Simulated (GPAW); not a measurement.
# puckered PAs monolayer: dipole along the normal against field, fitted and tested on a withheld row

System: puckered PAs monolayer, 2 P and 2 As in the cell. Cell as run: a = 4.700, b = 3.504, c = 20.350 Å, angles 90.0, 90.0, 90.0°, 4 atoms. From the study “puckered PAs monolayer in an electric field”.

Method: GPAW, PAW setups; layer in a repeated cell with vacuum, relaxation of atoms and in-plane cell; induced dipole against applied field (GPAW 26.7.0). Settings shared by all rows: cutoff 400 eV. The levels nearest the Fermi level on the mesh lie 0.921 eV apart, so the slab is gapped there: the smearing puts the Fermi level inside the gap, and from either face the ionisation energy is the work function plus 0.47 eV. Both are Kohn-Sham levels on the mesh, and semilocal gaps are too small, so the affinity tends to come out too large and the ionisation energy too small. The layer's cell and atoms come from the relaxation; spin-orbit coupling and temperature are left out.

Results; the value marked ? is withheld:

```tsv
field (V/Å)	dipole along the normal (e·Å)
-0.2	-0.0872
-0.1	-0.0436
-0.05	-0.0218
0	0.0000
0.05	0.0218
0.1	?
0.2	0.0872
0.3	0.1309
```

**Question.** Choose a law, fit it, and give the withheld dipole along the normal (field = 0.1 V/Å).

**Law.** In a weak field the induced dipole is proportional to the field, so the points should lie on a straight line whose intercept is the permanent dipole. In symbols, p = c0 + c1 F, with dipole along the normal in e·Å.

**Fit.** Least squares on 7 rows: the means are 0.0285714 for F and 0.0124714 for the value; the sums about the means are Sxx = 0.179286 and Sxy = 0.0781957. So c1 = Sxy/Sxx = 0.436151 and c0 = 0.0124714 − c1 × 0.0285714 = 9.9602e-6.

```tsv
field (V/Å)	computed	fit	computed − fit
-0.2	-0.0872	-0.08722	0.00002
-0.1	-0.0436	-0.04361	0.00001
-0.05	-0.0218	-0.02180	0.00000
0	0.0000	0.00001	-0.00001
0.05	0.0218	0.02182	-0.00002
0.2	0.0872	0.08724	-0.00004
0.3	0.1309	0.13086	0.00004
```

The slope, 0.436 e Å²/V, is the response of the cell; times 14.40 eV Å it is a polarisability volume α of 6.28 Å³. Over the cell's area of 16.47 Å², 4πα/A = 4.79 Å, which in a slab model is d (1 − 1/ε).

**Prediction.** At field = 0.1 V/Å the law predicts 0.04363 e·Å. The computed value is 0.0436 e·Å, within one unit of its last digit of the prediction. The row lies between fitted rows, so this is an interpolation. The miss is of the size of the rounding of the printed values.

Wall times in the study that this comes from, which may hold more runs than are used here (GPAW, whole script, PBE, AsP, 4 atoms, k-mesh 6×8, cutoff 400 eV): 8 runs, 41 to 56 s each, on 1 thread of Arm Neoverse V1, shared host.

[Logs are printed without paths, hosts, clocks, repeated set-up lines and the standing remarks that a program may print on its own settings, such as how far it seeks lower states.]

[Hosts, paths, dates, database ids (printed as entryN), source tags and the programs' standing remarks are cut or masked in the printed files.]
